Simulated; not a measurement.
# Dielectric response of CaF2 (110) films

Aim: the electronic and static ε of fluorite CaF2 (110) from films of several thicknesses in a field.

Calculated with an electronic-structure code; plane-wave DFT, PBEsol, built-in PAW.

Report form: the programs' logs are mostly left out.

## (1) Starting point

The cell holds 12 atoms: 4 Ca and 8 F. Cell: a = 3.861 Å, b = 5.460 Å, c = 23.791 Å, α = 90.0°, β = 90.0°, γ = 90.0°. It derives from CaF2 (fluorite CaF2). Vacuum lies along c.

## (2) Relaxing the film, 12 atoms, units 4

The structure is relaxed first, because levels and dipoles at a surface follow the positions of the outer atoms.

Input file input.yaml:

```yaml
crystal:
  lattice:
    - [3.86080303, 0.0, 0.0]
    - [0.0, 5.46, 0.0]
    - [0.0, 0.0, 23.7912045379]
  atoms:
    - { symbol: Ca, position: [0.5, 0.5, 0.3782910607] }
    - { symbol: F, position: [0.0, 0.75, 0.3782910607] }
    - { symbol: F, position: [0.0, 0.25, 0.3782910607] }
    - { symbol: Ca, position: [0.0, 0.0, 0.4594303536] }
    - { symbol: F, position: [0.5, 0.25, 0.4594303536] }
    - { symbol: F, position: [0.5, 0.75, 0.4594303536] }
    - { symbol: Ca, position: [0.5, 0.5, 0.5405696464] }
    - { symbol: F, position: [0.0, 0.75, 0.5405696464] }
    - { symbol: F, position: [0.0, 0.25, 0.5405696464] }
    - { symbol: Ca, position: [0.0, 0.0, 0.6217089393] }
    - { symbol: F, position: [0.5, 0.25, 0.6217089393] }
    - { symbol: F, position: [0.5, 0.75, 0.6217089393] }
kpoints:
  mp_grid: { grid: [8, 6, 1] }
hamiltonian:
  xc: pbesol
scf:
  occupations: { method: fixed }
  convergence: { dr2_threshold: 1.0e-09 }
efield:
  axis: 3
  dipole_correction: true
  ramp_position: 0.97
  ramp_width: 0.06
relax:
  f_tol: 0.003
  max_steps: 100
output:
  write_potential: true
  write_density: true
  volumetric_format: npy
```

Started as:

```console
$ dft run input.yaml --threads 16 --pin off --max-ram 32768MiB --backend cpu --events-out ev --progress --plain --runs-dir out
```

Run time: 25 s. Hardware: 16 threads of Arm Neoverse V1, shared host; peak memory 2.5 GiB; 6.4 min of CPU time.

The steps of the relaxation:

```tsv
step	energy less that of the first step (eV)	largest force component (eV/Å)
1	0.0000	1.4286
2	-0.3772	0.3993
3	-0.4325	0.2153
4	-0.4444	0.0401
5	-0.4296	0.2368
6	-0.4451	0.0036
7	-0.4451	0.0011
```

Relaxation step 5 was tried and not accepted.

The run keeps the 4 symmetry operations that it works with, so distortions that break them were not tested.

The atoms that moved most (Å):

```tsv
atom	dx	dy	dz	length
Ca1	0.000	0.000	0.232	0.232
Ca10	0.000	0.000	-0.232	0.232
Ca7	0.000	0.000	0.112	0.112
Ca4	0.000	0.000	-0.112	0.112
F2	0.000	-0.079	0.031	0.085
F3	0.000	0.079	0.031	0.085
F12	0.000	0.079	-0.031	0.085
F11	0.000	-0.079	-0.031	0.085
```

This step gave:

- gap on the k-mesh: 5.887 eV
- dipole along the normal: 2.84e-7 e·Å
- ionisation energy, upper face: 6.859 eV
- electron affinity, upper face: 0.9713 eV

Running mean over 1.93 Å of the planar mean; the ramp of the sawtooth is left out. Electron's electrostatic potential energy less the highest filled level against z:

```tsv
z (Å)	electron's electrostatic potential energy less the highest filled level (eV)
3	6.86
4	6.86
5	6.86
6	6.86
7	6.79
8	4.40
9	-0.122
10	-1.72
11	-0.669
12	-0.0762
13	-0.957
14	-1.57
15	0.378
16	5.48
17	6.82
18	6.86
19	6.86
20	6.86
```

The relaxation took 7 steps and lowered the energy by 0.45 eV; the largest force on the free atoms ends at 0.0011 eV/Å.

The gap is 5.89 eV, with the valence edge 6.86 eV and the conduction edge 0.97 eV under the upper vacuum level.

## (3) Single point on the relaxed film, 12 atoms, units 4

The film was relaxed beforehand; a single point on the relaxed positions gives its levels and potential.

Input file input.yaml:

```yaml
crystal:
  lattice:
    - [3.86080303, 0.0, 0.0]
    - [0.0, 5.46, 0.0]
    - [0.0, 0.0, 23.7912045379]
  atoms:
    - { symbol: Ca, position: [0.5, 0.5, 0.3880520953] }
    - { symbol: F, position: [0.0, 0.735608903, 0.3796102205] }
    - { symbol: F, position: [0.0, 0.264391097, 0.3796102205] }
    - { symbol: Ca, position: [0.0, 0.0, 0.454728959] }
    - { symbol: F, position: [0.5, 0.2474201059, 0.4614363869] }
    - { symbol: F, position: [0.5, 0.7525798941, 0.4614363869] }
    - { symbol: Ca, position: [0.5, 0.5, 0.5452710462] }
    - { symbol: F, position: [0.0, 0.7474201173, 0.5385636067] }
    - { symbol: F, position: [0.0, 0.2525798827, 0.5385636067] }
    - { symbol: Ca, position: [0.0, 0.0, 0.6119479079] }
    - { symbol: F, position: [0.5, 0.2356089036, 0.6203897816] }
    - { symbol: F, position: [0.5, 0.7643910964, 0.6203897816] }
kpoints:
  mp_grid: { grid: [8, 6, 1] }
hamiltonian:
  xc: pbesol
scf:
  occupations: { method: fixed }
  convergence: { dr2_threshold: 1.0e-09 }
efield:
  axis: 3
  dipole_correction: true
  ramp_position: 0.97
  ramp_width: 0.06
output:
  eigenvalues: true
  write_potential: true
  write_density: true
  volumetric_format: npy
```

Run time: 6.2 s. Hardware: 16 threads; peak memory 2.5 GiB.

This step gave:

```
gap on the k-mesh             : 5.888 eV
dipole along the normal       : 2.52e-6 e·Å
electron affinity, upper face : 0.9710 eV
```

Running mean over 1.93 Å of the planar mean; the ramp of the sawtooth is left out. Table of electron's electrostatic potential energy less the highest filled level by z:

```tsv
z (Å)	electron's electrostatic potential energy less the highest filled level (eV)
3.0	6.86
3.5	6.86
4.0	6.86
4.5	6.86
5.0	6.86
5.5	6.86
6.0	6.86
6.5	6.84
7.0	6.79
7.5	6.40
8.0	4.40
8.5	1.48
9.0	-0.122
9.5	-1.11
10.0	-1.72
10.5	-1.38
11.0	-0.669
11.5	-0.193
12.0	-0.0762
12.5	-0.338
13.0	-0.957
13.5	-1.63
14.0	-1.57
14.5	-0.713
15.0	0.378
15.5	2.63
16.0	5.48
16.5	6.66
17.0	6.82
17.5	6.85
18.0	6.86
18.5	6.86
19.0	6.86
19.5	6.86
20.0	6.86
20.5	6.86
```

The gap is 5.89 eV, with the valence edge 6.86 eV and the conduction edge 0.97 eV under the upper vacuum level.

## (4) Single point, 12 atoms, units 4, field 0.05 V/Å

A sawtooth potential applies the field, turning back in the middle of the vacuum. With the dipole correction the typed value is the field outside the slab. The induced dipole is small, so the SCF threshold is tight.

Changes to input.yaml since step 3:

```diff
@@ -24,3 +24,3 @@
   occupations: { method: fixed }
-  convergence: { dr2_threshold: 1.0e-09 }
+  convergence: { dr2_threshold: 1.0e-10 }
 efield:
@@ -30,4 +30,4 @@
   ramp_width: 0.06
+  amplitude: 0.05
 output:
-  eigenvalues: true
   write_potential: true
```

The job ended after 8.2 s (16 threads; peak memory 2.5 GiB).

This step gave:

- gap on the k-mesh: 5.762 eV
- dipole along the normal: 0.02655 e·Å

The dipole is 0.0266 e·Å, and the gap on the mesh 5.762 eV.

## (5) Atoms held, 12 atoms, units 4, field -0.05 V/Å

Changes to input.yaml since step 4:

```diff
@@ -30,3 +30,3 @@
   ramp_width: 0.06
-  amplitude: 0.05
+  amplitude: -0.05
 output:
```

It took 8.5 s on 16 threads; peak memory 2.5 GiB.

The dipole is -0.0265 e·Å, and the gap on the mesh 5.762 eV.

## (6) Response with the atoms held, 12 atoms, units 4

This step: plane-wave DFT, PBEsol, built-in PAW; response to a field along the normal, atoms held.

The two fields give this film's response with the atoms held: the electronic part.

This step gave:

```yaml
equivalent_conductor_thickness_p_eps_0ae: 4.558 Å
distance_between_the_outer_atoms: 5.728 Å
thickness: 7.722 Å
```

Local field over the applied field, running mean. From the potentials at -0.05 and 0.05 V/Å; running mean over 1.93 Å, taken twice. Table of local field over applied field by z:

z (Å), local field over applied field and a bar from the least value:
```
     4.16      1.000 ##############################
     4.61      1.000 ##############################
     5.06      0.999 ##############################
     5.35      0.998 ##############################
     5.80      0.993 ##############################
     6.25      0.981 #############################
     6.69      0.953 ############################
     7.14      0.898 #########################
     7.43      0.844 ######################
     7.88      0.742 #################
     8.33      0.629 ###########
     8.77      0.529 ######
     9.22      0.456 ##
     9.67      0.419 
     9.96      0.410 
    10.41      0.412 
    10.85      0.422 #
    11.30      0.434 #
    11.75      0.440 ##
    12.04      0.440 ##
    12.49      0.434 #
    12.94      0.422 #
    13.38      0.412 
    13.83      0.410 
    14.13      0.419 
    14.57      0.456 ##
    15.02      0.529 ######
    15.46      0.629 ###########
    15.91      0.742 #################
    16.36      0.844 ######################
    16.65      0.898 #########################
    17.10      0.953 ############################
    17.55      0.981 #############################
    17.99      0.993 ##############################
    18.44      0.998 ##############################
    18.74      0.999 ##############################
    19.18      1.000 ##############################
    19.63      1.000 ##############################
```

Electrons, planar mean, per unit field. Induced electron density against z:

```tsv
z (Å)	induced electron density (e/Å³ per V/Å)
4.5	7.3e-7
5.0	2.6e-6
5.5	9.3e-6
6.0	3.3e-5
6.5	1.1e-4
7.0	3.4e-4
7.5	9.7e-4
8.0	0.00232
8.5	0.00312
9.0	7.9e-4
9.5	-0.00161
10.0	-2.2e-4
10.5	0.00154
11.0	-4.8e-4
11.5	-0.00197
12.0	7.1e-4
12.5	0.00139
13.0	2.7e-4
13.5	-0.00171
14.0	0.00168
14.5	6.7e-6
15.0	-0.00120
15.5	-0.00317
16.0	-0.00167
16.5	-6.3e-4
17.0	-2.1e-4
17.5	-6.7e-5
18.0	-2.0e-5
18.5	-5.5e-6
19.0	-1.5e-6
19.5	-3.7e-7
```

By hand: between -0.05 and 0.05 V/Å the dipole changes by 0.05310 e·Å, a slope of 0.5310 e·Å²/V. A perfect conductor of thickness t has p = ε₀AEt, so t = 180.95 × 0.5310 / 21.080 = 4.56 Å (e/ε₀ = 180.95 V·Å, A in Å²).

The induced dipole is that of a conductor 4.56 Å thick.

## (7) Relaxing in the field, 12 atoms, field 0.05 V/Å

This step: plane-wave DFT, PBEsol, built-in PAW.

Now the atoms may follow the field. A weak field makes forces of meV/Å to tens of meV/Å, so the force tolerance is set well below the usual one.

Changes to input.yaml since step 5:

```diff
@@ -30,3 +30,6 @@
   ramp_width: 0.06
-  amplitude: -0.05
+  amplitude: 0.05
+relax:
+  f_tol: 0.0006
+  max_steps: 70
 output:
```

It took 18 s on 16 threads; peak memory 2.4 GiB.

No atom moved by 0.005 Å in the relaxation.

This step gave:

- gap on the k-mesh: 5.852 eV
- dipole along the normal: 0.04159 e·Å

The relaxation took 4 steps and lowered the energy by 3.8e-4 eV; the largest force on the free atoms ends at 3.3e-4 eV/Å.

The dipole is 0.0416 e·Å, and the gap on the mesh 5.852 eV.

## (8) Relaxing in the field, 12 atoms, field -0.05 V/Å

The opposite sign, again from the field-free geometry; the difference of the two cancels what relaxes without a field.

Changes to input.yaml since step 7:

```diff
@@ -30,3 +30,3 @@
   ramp_width: 0.06
-  amplitude: 0.05
+  amplitude: -0.05
 relax:
```

The job ended after 18 s (16 threads; peak memory 2.4 GiB; 4.4 min of CPU time).

Hardly anything moved in the relaxation; the energy changed by under 0.2 meV an atom.

The relaxation took 4 steps and lowered the energy by 3.8e-4 eV; the largest force on the free atoms ends at 3.3e-4 eV/Å.

The dipole is -0.0416 e·Å, and the gap on the mesh 5.852 eV.

## (9) Response with the atoms relaxed, 12 atoms, units 4

This step: plane-wave DFT, PBEsol, built-in PAW; response to a field along the normal, atoms relaxed.

The two relaxed runs give the static response.

Numbers from this step:

```yaml
equivalent_conductor_thickness_p_eps_0ae: 7.139 Å
```

Local field over the applied field, running mean. From the potentials at -0.05 and 0.05 V/Å; running mean over 1.93 Å, taken twice. Table of local field over applied field by z:

z (Å), local field over applied field and a bar from the least value:
```
     4.16      1.000 ##############################
     4.61      1.000 ##############################
     5.06      0.999 ##############################
     5.35      0.998 ##############################
     5.80      0.993 ##############################
     6.25      0.979 #############################
     6.69      0.928 ############################
     7.14      0.853 ##########################
     7.43      0.786 ########################
     7.88      0.626 ###################
     8.33      0.429 #############
     8.77      0.284 #########
     9.22      0.101 ####
     9.67     -0.024 
     9.96     -0.015 
    10.41      0.008 #
    10.85      0.075 ###
    11.30      0.198 ######
    11.75      0.252 ########
    12.04      0.252 ########
    12.49      0.198 ######
    12.94      0.075 ###
    13.38      0.008 #
    13.83     -0.015 
    14.13     -0.024 
    14.57      0.101 ####
    15.02      0.284 #########
    15.46      0.429 #############
    15.91      0.626 ###################
    16.36      0.786 ########################
    16.65      0.853 ##########################
    17.10      0.928 ############################
    17.55      0.979 #############################
    17.99      0.993 ##############################
    18.44      0.998 ##############################
    18.74      0.999 ##############################
    19.18      1.000 ##############################
    19.63      1.000 ##############################
```

The induced dipole is that of a conductor 7.14 Å thick.

## (10) Relaxing the film, 15 atoms, units 5

This step: plane-wave DFT, PBEsol, built-in PAW.

System of this step: CaF2 (110), 5 units. The cell holds 15 atoms: 5 Ca and 10 F. Cell: a = 3.861 Å, b = 5.460 Å, c = 25.722 Å, α = 90.0°, β = 90.0°, γ = 90.0°. It derives from CaF2 (fluorite CaF2). Vacuum lies along c.

The next thickness, treated alike, so that differences show the interior and the faces cancel.

Input file input.yaml:

```yaml
crystal:
  lattice:
    - [3.86080303, 0.0, 0.0]
    - [0.0, 5.46, 0.0]
    - [0.0, 0.0, 25.7216060506]
  atoms:
    - { symbol: Ca, position: [0.5, 0.5, 0.3499003904] }
    - { symbol: F, position: [0.0, 0.75, 0.3499003904] }
    - { symbol: F, position: [0.0, 0.25, 0.3499003904] }
    - { symbol: Ca, position: [0.0, 0.0, 0.4249501952] }
    - { symbol: F, position: [0.5, 0.25, 0.4249501952] }
    - { symbol: F, position: [0.5, 0.75, 0.4249501952] }
    - { symbol: Ca, position: [0.5, 0.5, 0.5] }
    - { symbol: F, position: [0.0, 0.75, 0.5] }
    - { symbol: F, position: [0.0, 0.25, 0.5] }
    - { symbol: Ca, position: [0.0, 0.0, 0.5750498048] }
    - { symbol: F, position: [0.5, 0.25, 0.5750498048] }
    - { symbol: F, position: [0.5, 0.75, 0.5750498048] }
    - { symbol: Ca, position: [0.5, 0.5, 0.6500996096] }
    - { symbol: F, position: [0.0, 0.75, 0.6500996096] }
    - { symbol: F, position: [0.0, 0.25, 0.6500996096] }
kpoints:
  mp_grid: { grid: [8, 6, 1] }
hamiltonian:
  xc: pbesol
scf:
  occupations: { method: fixed }
  convergence: { dr2_threshold: 1.0e-09 }
efield:
  axis: 3
  dipole_correction: true
  ramp_position: 0.97
  ramp_width: 0.06
relax:
  f_tol: 0.003
  max_steps: 100
output:
  write_potential: true
  write_density: true
  volumetric_format: npy
```

Run time: 38 s. Hardware: 16 threads; peak memory 3.2 GiB.

The steps of the relaxation:

```tsv
step	energy less that of the first step (eV)	largest force component (eV/Å)
1	0.0000	1.4269
2	-0.3308	0.3094
3	-0.3829	0.1022
4	-0.3869	0.0727
5	-0.3876	0.0209
6	-0.3877	0.0004
```

The run keeps the 4 symmetry operations that it works with, so distortions that break them were not tested.

The atoms that moved most (Å):

```tsv
atom	dx	dy	dz	length
Ca1	0.000	0.000	0.216	0.216
Ca13	0.000	0.000	-0.216	0.216
F2	0.000	-0.077	0.051	0.093
F3	0.000	0.077	0.051	0.093
F15	0.000	0.077	-0.051	0.093
F14	0.000	-0.077	-0.051	0.093
Ca10	0.000	0.000	0.048	0.048
Ca4	0.000	0.000	-0.048	0.048
```

The relaxation took 6 steps and lowered the energy by 0.39 eV; the largest force on the free atoms ends at 4.2e-4 eV/Å.

The gap is 5.79 eV, with the valence edge 6.70 eV and the conduction edge 0.92 eV under the upper vacuum level.

## (11) Single point on the relaxed film, 15 atoms, units 5

Input file input.yaml:

```yaml
crystal:
  lattice:
    - [3.86080303, 0.0, 0.0]
    - [0.0, 5.46, 0.0]
    - [0.0, 0.0, 25.7216060506]
  atoms:
    - { symbol: Ca, position: [0.5, 0.5, 0.3583073049] }
    - { symbol: F, position: [0.0, 0.7358831566, 0.3518887142] }
    - { symbol: F, position: [0.0, 0.2641168434, 0.3518887142] }
    - { symbol: Ca, position: [0.0, 0.0, 0.4230794492] }
    - { symbol: F, position: [0.5, 0.2478479453, 0.4266194827] }
    - { symbol: F, position: [0.5, 0.7521520547, 0.4266194827] }
    - { symbol: Ca, position: [0.5, 0.5, 0.5000000004] }
    - { symbol: F, position: [0.0, 0.7493804426, 0.4999999996] }
    - { symbol: F, position: [0.0, 0.2506195574, 0.4999999996] }
    - { symbol: Ca, position: [0.0, 0.0, 0.5769205515] }
    - { symbol: F, position: [0.5, 0.2478479453, 0.573380517] }
    - { symbol: F, position: [0.5, 0.7521520547, 0.573380517] }
    - { symbol: Ca, position: [0.5, 0.5, 0.6416926954] }
    - { symbol: F, position: [0.0, 0.7358831568, 0.6481112858] }
    - { symbol: F, position: [0.0, 0.2641168432, 0.6481112858] }
kpoints:
  mp_grid: { grid: [8, 6, 1] }
hamiltonian:
  xc: pbesol
scf:
  occupations: { method: fixed }
  convergence: { dr2_threshold: 1.0e-09 }
efield:
  axis: 3
  dipole_correction: true
  ramp_position: 0.97
  ramp_width: 0.06
output:
  eigenvalues: true
  write_potential: true
  write_density: true
  volumetric_format: npy
  elf: true
```

Wall time 11 s (16 threads); peak memory 3.2 GiB; 2.7 min of CPU time.

The gap is 5.79 eV, with the valence edge 6.70 eV and the conduction edge 0.92 eV under the upper vacuum level.

## (12) Atoms held, 15 atoms, units 5, field 0.05 V/Å

Changes to input.yaml since step 11:

```diff
@@ -27,3 +27,3 @@
   occupations: { method: fixed }
-  convergence: { dr2_threshold: 1.0e-09 }
+  convergence: { dr2_threshold: 1.0e-10 }
 efield:
@@ -33,4 +33,4 @@
   ramp_width: 0.06
+  amplitude: 0.05
 output:
-  eigenvalues: true
   write_potential: true
@@ -38,2 +38 @@
   volumetric_format: npy
-  elf: true
```

Wall time 12 s (16 threads); peak memory 3.2 GiB.

The dipole is 0.0330 e·Å, and the gap on the mesh 5.592 eV.

## (13) Atoms held, 15 atoms, units 5, field -0.05 V/Å

Changes to input.yaml since step 12:

```diff
@@ -33,3 +33,3 @@
   ramp_width: 0.06
-  amplitude: 0.05
+  amplitude: -0.05
 output:
```

Elapsed: 12 s, on 16 threads; peak memory 3.2 GiB.

The dipole is -0.0330 e·Å, and the gap on the mesh 5.592 eV.

## (14) Response with the atoms held, 15 atoms, units 5

This step: plane-wave DFT, PBEsol, built-in PAW; response to a field along the normal, atoms held.

Local field over the applied field, running mean. From the potentials at -0.05 and 0.05 V/Å; running mean over 1.93 Å, taken twice. Table of local field over applied field by z:

z (Å), local field over applied field and a bar from the least value:
```
      4.5      1.000 ##############################
      5.0      0.999 ##############################
      5.5      0.996 ##############################
      6.0      0.989 #############################
      6.5      0.968 ############################
      7.0      0.918 ##########################
      7.5      0.830 #####################
      8.0      0.712 ###############
      8.5      0.588 #########
      9.0      0.489 ####
      9.5      0.431 #
     10.0      0.411 
     10.5      0.414 
     11.0      0.423 #
     11.5      0.431 #
     12.0      0.434 #
     12.5      0.434 #
     13.0      0.434 #
     13.5      0.434 #
     14.0      0.433 #
     14.5      0.428 #
     15.0      0.418 
     15.5      0.411 
     16.0      0.418 
     16.5      0.458 ##
     17.0      0.540 #######
     17.5      0.656 ############
     18.0      0.780 ###################
     18.5      0.884 ########################
     19.0      0.950 ###########################
     19.5      0.982 #############################
     20.0      0.994 ##############################
     20.5      0.998 ##############################
     21.0      0.999 ##############################
     21.5      1.000 ##############################
```

The induced dipole is that of a conductor 5.66 Å thick.

(Part 1 of 3 ends here.)

[Logs are printed without paths, hosts, clocks, repeated set-up lines and the standing remarks that a program may print on its own settings, such as how far it seeks lower states.]

[Hosts, paths, dates, database ids (printed as entryN), source tags and the programs' standing remarks are cut or masked in the printed files.]

[Maps of the electrostatic potential energy from the program leave out the sawtooth potential of an applied field or a dipole correction, so their vacuum need not be flat; planar profiles and work functions include it.]
